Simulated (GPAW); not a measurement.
# Work function of 1T-PbCl2 monolayer at several levels

Aim: the work function of both faces of 1T-PbCl2 monolayer, and its spread over functionals and bases. Where a layer proves gapped, the work function hangs on where the smearing puts the Fermi level, and the band edges take its place.

Main program and level: GPAW 26.7.0; GPAW, PAW setups; layer in a repeated cell with vacuum, relaxation of atoms and in-plane cell, in the first sound run; inputs show where later runs differ.

Most raw output is cut from this account.

### 1. Starting point

The cell holds 3 atoms: 2 Cl and 1 Pb. Its edges and angles: a = 3.375 Å, b = 3.375 Å, c = 20.894 Å, α = 90.0°, β = 90.0°, γ = 120.0°. Vacuum lies along c.

### 2. Relaxing the atoms

Forces are removed first; all later runs use this geometry.

run.py reads:

```python
import json
import numpy as np
from ase import Atoms
from ase.filters import FrechetCellFilter
from ase.optimize import BFGS
from gpaw import GPAW, PW

slab = Atoms(
    ['Cl', 'Pb', 'Cl'],
    positions=[
        [1.68732, 0.97418, 9.00000],
        [0.00000, 0.00000, 10.44716],
        [-0.00000, 1.94835, 11.89431]],
    cell=[[3.37464, 0.0, 0.0], [-1.68732, 2.92253, 0.0], [0.0, 0.0, 20.8943]],
    pbc=[True, True, True])

slab.calc = GPAW(mode=PW(600), xc='PBE', kpts={'size': (9, 9, 1), 'gamma': True},
                 occupations={'name': 'fermi-dirac', 'width': 0.05}, nbands='200%',
                 convergence={'density': 1e-05}, maxiter=200,
                 symmetry={'tolerance': 1e-3}, txt='slab.txt')
result = {}
# The in-plane cell is free; stress needs a cell that repeats along all three vectors
path = []
opt = BFGS(FrechetCellFilter(slab, mask=[1, 1, 0, 0, 0, 1]), maxstep=0.2)
opt.attach(lambda: path.append((slab.get_potential_energy(), slab.positions.tolist(), slab.get_forces().tolist())))
result['relaxed'] = bool(opt.run(fmax=0.02, steps=45))
result['path'] = path
result['cell'] = slab.cell.tolist()
print('in-plane lattice', slab.cell.cellpar().round(4)[[0, 1, 5]])
energy = slab.get_potential_energy()
fermi = slab.calc.get_fermi_level()
v = slab.calc.get_electrostatic_potential().mean((0, 1)) - fermi
n = slab.calc.get_pseudo_density().mean((0, 1))
L = slab.cell[2, 2]
z = np.arange(len(v)) * L / len(v)
low, high = slab.positions[:, 2].min(), slab.positions[:, 2].max()
below, above = np.interp([low - 6.8, high + 6.8], z, v)
slopes = [np.interp(x, z, np.gradient(v, z)) for x in (low - 6.8, high + 6.8)]
eps = np.array([[slab.calc.get_eigenvalues(k, s) for k in range(len(slab.calc.get_ibz_k_points()))]
                for s in range(slab.calc.get_number_of_spins())]) - fermi
top, bottom = eps[eps < 0].max(), eps[eps > 0].min()
dipole = slab.get_dipole_moment()[2]
print(f'energy {energy:.4f} eV, Fermi level {fermi:.4f} eV, dipole {dipole:.5f} e A')
print(f'potential 6.8 A off the faces, from the Fermi level: lower {below:.4f} eV, upper {above:.4f} eV')
print(f'slope of the potential there: lower {slopes[0]:.5f}, upper {slopes[1]:.5f} eV/A')
print(f'nearest levels on the mesh: {top:.4f} and {bottom:.4f} eV')
print('magnetic moment', round(slab.get_magnetic_moment(), 3))
result.update(energy=energy, fermi=fermi, dipole=dipole, below=below, above=above, slopes=slopes, edges=[top, bottom],
              z=z.tolist(), v=v.tolist(), n=n.tolist(), positions=slab.positions.tolist(),
              forces=slab.get_forces(apply_constraint=False).tolist(), moments=slab.get_magnetic_moments().tolist())
json.dump(result, open('result.json', 'w'))
```

Started as:

```bash
> OMP_NUM_THREADS=1 OPENBLAS_NUM_THREADS=1 python run.py
```

It took 13 min on 1 thread of Arm Neoverse V1, shared host; peak memory 0.5 GiB.

This step gave:

```
dipole along the normal                    : 1.68e-4 e·Å
levels nearest the Fermi level on the mesh : -1.085, 1.949 eV from the Fermi level
```

Table of electrostatic potential energy of an electron (without an applied field's), less the Fermi level, planar mean by z:

z (Å), electrostatic potential energy of an electron (without an applied field's), less the Fermi level, planar mean (eV) and a bar from the least value:
```
      0.0        6.2 ##############################
      0.5        6.2 ##############################
      1.0        6.2 ##############################
      1.5        6.2 ##############################
      2.0        6.2 ##############################
      2.5        6.2 ##############################
      3.0        6.2 ##############################
      3.5        6.2 ##############################
      4.0        6.2 ##############################
      4.5        6.2 ##############################
      5.0        6.2 ##############################
      5.5        6.2 ##############################
      6.0        6.2 ##############################
      6.5        6.2 ##############################
      7.0        6.2 ##############################
      7.5        6.0 ##############################
      8.0        5.1 ############################
      8.5        0.3 ####################
      9.0       -7.5 #######
      9.5       -2.0 ################
     10.0       -6.1 #########
     10.5      -11.8 
     11.0       -4.4 ############
     11.5       -2.8 ###############
     12.0       -7.2 ########
     12.5        1.9 #######################
     13.0        5.4 #############################
     13.5        6.1 ##############################
     14.0        6.2 ##############################
     14.5        6.2 ##############################
     15.0        6.2 ##############################
     15.5        6.2 ##############################
     16.0        6.2 ##############################
     16.5        6.2 ##############################
     17.0        6.2 ##############################
     17.5        6.2 ##############################
     18.0        6.2 ##############################
     18.5        6.2 ##############################
     19.0        6.2 ##############################
     19.5        6.2 ##############################
     20.0        6.2 ##############################
     20.5        6.2 ##############################
```

Pseudo valence density, planar mean against z:

| z (Å) | pseudo valence density, planar mean (e/Å³) |
| --- | --- |
| 5.5 | 2.0e-5 |
| 6.0 | 1.0e-4 |
| 6.5 | 5.2e-4 |
| 7.0 | 0.00267 |
| 7.5 | 0.0139 |
| 8.0 | 0.0721 |
| 8.5 | 0.247 |
| 9.0 | 0.289 |
| 9.5 | 0.315 |
| 10.0 | 0.428 |
| 10.5 | 0.749 |
| 11.0 | 0.360 |
| 11.5 | 0.324 |
| 12.0 | 0.280 |
| 12.5 | 0.207 |
| 13.0 | 0.0529 |
| 13.5 | 0.0101 |
| 14.0 | 0.00190 |
| 14.5 | 3.7e-4 |
| 15.0 | 7.2e-5 |

The relaxation lowered the energy of the cell by 5.73 eV (energies extrapolated to zero smearing; the optimiser's log prints free energies). The largest force left on a free atom is 3.9e-4 eV/Å.

### 3. Plane waves, PBE

With the geometry fixed, the planar mean of the potential gives the vacuum level on each side.

This step: GPAW, PAW setups; slab in vacuum (GPAW 26.7.0).

The cell differs from the one that the last finished run ended in (c 20.894 → 20.984 Å).

Edit run.py of step 2 so:

```diff
@@ -3,4 +3,2 @@
 from ase import Atoms
-from ase.filters import FrechetCellFilter
-from ase.optimize import BFGS
 from gpaw import GPAW, PW
@@ -10,21 +8,14 @@
     positions=[
-        [1.68732, 0.97418, 9.00000],
-        [0.00000, 0.00000, 10.44716],
-        [-0.00000, 1.94835, 11.89431]],
-    cell=[[3.37464, 0.0, 0.0], [-1.68732, 2.92253, 0.0], [0.0, 0.0, 20.8943]],
-    pbc=[True, True, True])
+        [2.19292, 1.26609, 9.00000],
+        [-0.00000, 0.00000, 10.49182],
+        [0.00000, 2.53216, 11.98363]],
+    cell=[[4.38583, -0.0, 0.0], [-2.19292, 3.79825, 0.0], [0.0, 0.0, 20.9836]],
+    pbc=[True, True, False])
 
-slab.calc = GPAW(mode=PW(600), xc='PBE', kpts={'size': (9, 9, 1), 'gamma': True},
+slab.calc = GPAW(mode=PW(400), xc='PBE', kpts={'size': (9, 9, 1), 'gamma': True},
                  occupations={'name': 'fermi-dirac', 'width': 0.05}, nbands='200%',
                  convergence={'density': 1e-05}, maxiter=200,
+                 poissonsolver={'dipolelayer': 'xy'},
                  symmetry={'tolerance': 1e-3}, txt='slab.txt')
 result = {}
-# The in-plane cell is free; stress needs a cell that repeats along all three vectors
-path = []
-opt = BFGS(FrechetCellFilter(slab, mask=[1, 1, 0, 0, 0, 1]), maxstep=0.2)
-opt.attach(lambda: path.append((slab.get_potential_energy(), slab.positions.tolist(), slab.get_forces().tolist())))
-result['relaxed'] = bool(opt.run(fmax=0.02, steps=45))
-result['path'] = path
-result['cell'] = slab.cell.tolist()
-print('in-plane lattice', slab.cell.cellpar().round(4)[[0, 1, 5]])
 energy = slab.get_potential_energy()
```

Elapsed: 40 s, on 1 thread; peak memory 0.24 GiB.

This step gave:

```
dipole along the normal                    : 3.26e-4 e·Å
levels nearest the Fermi level on the mesh : -1.906, 1.132 eV from the Fermi level
upper work function                        : 5.428 eV
lower work function                        : 5.433 eV
upper ionisation energy                    : 7.334 eV
```

Table of electrostatic potential energy of an electron (without an applied field's), less the Fermi level, planar mean by z:

z (Å), electrostatic potential energy of an electron (without an applied field's), less the Fermi level, planar mean (eV) and a bar from the least value:
```
        0        5.4 ##############################
        1        5.4 ##############################
        2        5.4 ##############################
        3        5.4 ##############################
        4        5.4 ##############################
        5        5.4 ##############################
        6        5.4 ##############################
        7        5.4 ##############################
        8        4.4 ############################
        9       -8.4 
       10       -6.2 #####
       11       -5.9 #####
       12       -8.3 
       13        4.4 ############################
       14        5.4 ##############################
       15        5.4 ##############################
       16        5.4 ##############################
       17        5.4 ##############################
       18        5.4 ##############################
       19        5.4 ##############################
       20        5.4 ##############################
```

The pseudo valence density, planar mean by z:

| z (Å) | pseudo valence density, planar mean (e/Å³) |
| --- | --- |
| 5 | 3.9e-6 |
| 6 | 8.6e-5 |
| 7 | 0.00235 |
| 8 | 0.0654 |
| 9 | 0.280 |
| 10 | 0.400 |
| 11 | 0.392 |
| 12 | 0.279 |
| 13 | 0.0618 |
| 14 | 0.00224 |
| 15 | 8.2e-5 |
| 16 | 3.8e-6 |

The layer is gapped, so the Fermi level lies somewhere inside the gap, set by smearing and numerics, and these work functions are no property of the material; the band edges below the vacuum level are. The potential is flat to 2.1e-5 eV/Å where it is read, so the vacuum is wide enough.

### 4. OptPBE vdW: xc = "optPBE-vdW"

The same geometry under optPBE-vdW, to see how far the functional moves the levels against the vacuum (the van der Waals functionals take revPBE setups).

Edit run.py of step 3 so:

```diff
@@ -14,3 +14,3 @@
 
-slab.calc = GPAW(mode=PW(400), xc='PBE', kpts={'size': (9, 9, 1), 'gamma': True},
+slab.calc = GPAW(mode=PW(400), xc='optPBE-vdW', kpts={'size': (9, 9, 1), 'gamma': True},
                  occupations={'name': 'fermi-dirac', 'width': 0.05}, nbands='200%',
```

It took 54 s on 1 thread; peak memory 0.46 GiB.

This step gave:

```
dipole along the normal                    : 3.24e-4 e·Å
levels nearest the Fermi level on the mesh : -2.020, 1.036 eV from the Fermi level
upper work function                        : 5.519 eV
lower work function                        : 5.523 eV
upper ionisation energy                    : 7.539 eV
```

Table of electrostatic potential energy of an electron (without an applied field's), less the Fermi level, planar mean by z:

z (Å), electrostatic potential energy of an electron (without an applied field's), less the Fermi level, planar mean (eV) and a bar from the least value:
```
        0        5.5 ##############################
        1        5.5 ##############################
        2        5.5 ##############################
        3        5.5 ##############################
        4        5.5 ##############################
        5        5.5 ##############################
        6        5.5 ##############################
        7        5.5 ##############################
        8        4.4 ############################
        9       -8.4 
       10       -6.3 #####
       11       -6.0 #####
       12       -8.3 
       13        4.5 ############################
       14        5.5 ##############################
       15        5.5 ##############################
       16        5.5 ##############################
       17        5.5 ##############################
       18        5.5 ##############################
       19        5.5 ##############################
       20        5.5 ##############################
```

Table of pseudo valence density, planar mean by z:

| z (Å) | pseudo valence density, planar mean (e/Å³) |
| --- | --- |
| 5 | 4.9e-6 |
| 6 | 1.1e-4 |
| 7 | 0.00254 |
| 8 | 0.0655 |
| 9 | 0.280 |
| 10 | 0.399 |
| 11 | 0.391 |
| 12 | 0.279 |
| 13 | 0.0619 |
| 14 | 0.00243 |
| 15 | 1.0e-4 |
| 16 | 4.7e-6 |

Force by atom:

| atom | x (eV/Å) | y (eV/Å) | z (eV/Å) | size |
| --- | --- | --- | --- | --- |
| Cl1 | 0.000 | 0.000 | -0.114 | 0.114 |
| Pb2 | 0.000 | 0.000 | 0.000 | 0.000 |
| Cl3 | 0.000 | 0.000 | 0.114 | 0.114 |

The highest filled level lies 2.02 eV under the Fermi level, so the ionisation energy from the upper face is 5.519 + 2.02 = 7.539 eV, against 7.334 eV in the base run.

### 5. Self-consistent run: xc = "LDA"

The same geometry under LDA, to see how far the functional moves the levels against the vacuum.

Edit run.py of step 4 so:

```diff
@@ -14,3 +14,3 @@
 
-slab.calc = GPAW(mode=PW(400), xc='optPBE-vdW', kpts={'size': (9, 9, 1), 'gamma': True},
+slab.calc = GPAW(mode=PW(400), xc='LDA', kpts={'size': (9, 9, 1), 'gamma': True},
                  occupations={'name': 'fermi-dirac', 'width': 0.05}, nbands='200%',
```

It took 38 s on 1 thread; peak memory 0.23 GiB.

Numbers from this step:

* dipole along the normal: 3.27e-4 e·Å
* levels nearest the Fermi level on the mesh: -1.836, 0.9664 eV from the Fermi level
* upper work function: 5.713 eV
* lower work function: 5.717 eV
* upper ionisation energy: 7.549 eV

Electrostatic potential energy of an electron (without an applied field's), less the Fermi level, planar mean against z:

z (Å), electrostatic potential energy of an electron (without an applied field's), less the Fermi level, planar mean (eV) and a bar from the least value:
```
      0.0        5.7 ##############################
      0.5        5.7 ##############################
      1.0        5.7 ##############################
      1.5        5.7 ##############################
      2.0        5.7 ##############################
      2.5        5.7 ##############################
      3.0        5.7 ##############################
      3.5        5.7 ##############################
      4.0        5.7 ##############################
      4.5        5.7 ##############################
      5.0        5.7 ##############################
      5.5        5.7 ##############################
      6.0        5.7 ##############################
      6.5        5.7 ##############################
      7.0        5.7 ##############################
      7.5        5.5 ##############################
      8.0        4.7 ############################
      8.5        0.5 #####################
      9.0       -8.1 #######
      9.5       -2.8 ################
     10.0       -5.8 ###########
     10.5      -12.4 
     11.0       -5.5 ###########
     11.5       -2.9 ################
     12.0       -8.0 #######
     12.5        0.7 ######################
     13.0        4.7 ############################
     13.5        5.5 ##############################
     14.0        5.7 ##############################
     14.5        5.7 ##############################
     15.0        5.7 ##############################
     15.5        5.7 ##############################
     16.0        5.7 ##############################
     16.5        5.7 ##############################
     17.0        5.7 ##############################
     17.5        5.7 ##############################
     18.0        5.7 ##############################
     18.5        5.7 ##############################
     19.0        5.7 ##############################
     19.5        5.7 ##############################
     20.0        5.7 ##############################
     20.5        5.7 ##############################
```

The highest filled level lies 1.84 eV under the Fermi level, so the ionisation energy from the upper face is 5.713 + 1.84 = 7.549 eV, against 7.334 eV in the base run.

### 6. Self-consistent run: xc = "RPBE"

The same geometry under RPBE, to see how far the functional moves the levels against the vacuum.

Edit run.py of step 5 so:

```diff
@@ -14,3 +14,3 @@
 
-slab.calc = GPAW(mode=PW(400), xc='LDA', kpts={'size': (9, 9, 1), 'gamma': True},
+slab.calc = GPAW(mode=PW(400), xc='RPBE', kpts={'size': (9, 9, 1), 'gamma': True},
                  occupations={'name': 'fermi-dirac', 'width': 0.05}, nbands='200%',
```

Wall time 42 s (1 thread); peak memory 0.24 GiB.

This step gave:

* dipole along the normal: 3.25e-4 e·Å
* levels nearest the Fermi level on the mesh: -1.948, 1.240 eV from the Fermi level
* upper work function: 5.315 eV
* lower work function: 5.320 eV
* upper ionisation energy: 7.263 eV

The highest filled level lies 1.95 eV under the Fermi level, so the ionisation energy from the upper face is 5.315 + 1.95 = 7.263 eV, against 7.334 eV in the base run.

### 7. Self-consistent run: xc = "revPBE"

The same geometry under revPBE, to see how far the functional moves the levels against the vacuum.

Edit run.py of step 6 so:

```diff
@@ -14,3 +14,3 @@
 
-slab.calc = GPAW(mode=PW(400), xc='RPBE', kpts={'size': (9, 9, 1), 'gamma': True},
+slab.calc = GPAW(mode=PW(400), xc='revPBE', kpts={'size': (9, 9, 1), 'gamma': True},
                  occupations={'name': 'fermi-dirac', 'width': 0.05}, nbands='200%',
```

Run time: 41 s. Hardware: 1 thread; peak memory 0.24 GiB.

This step gave:

* levels nearest the Fermi level on the mesh: -1.934, 1.232 eV from the Fermi level
* upper work function: 5.320 eV
* lower work function: 5.324 eV
* upper ionisation energy: 7.254 eV

The highest filled level lies 1.93 eV under the Fermi level, so the ionisation energy from the upper face is 5.320 + 1.93 = 7.254 eV, against 7.334 eV in the base run.

(Continued in part 2 of 2.)

[Logs are printed without paths, hosts, clocks, repeated set-up lines and the standing remarks that a program may print on its own settings, such as how far it seeks lower states.]

[Hosts, paths, dates, database ids (printed as entryN), source tags and the programs' standing remarks are cut or masked in the printed files.]
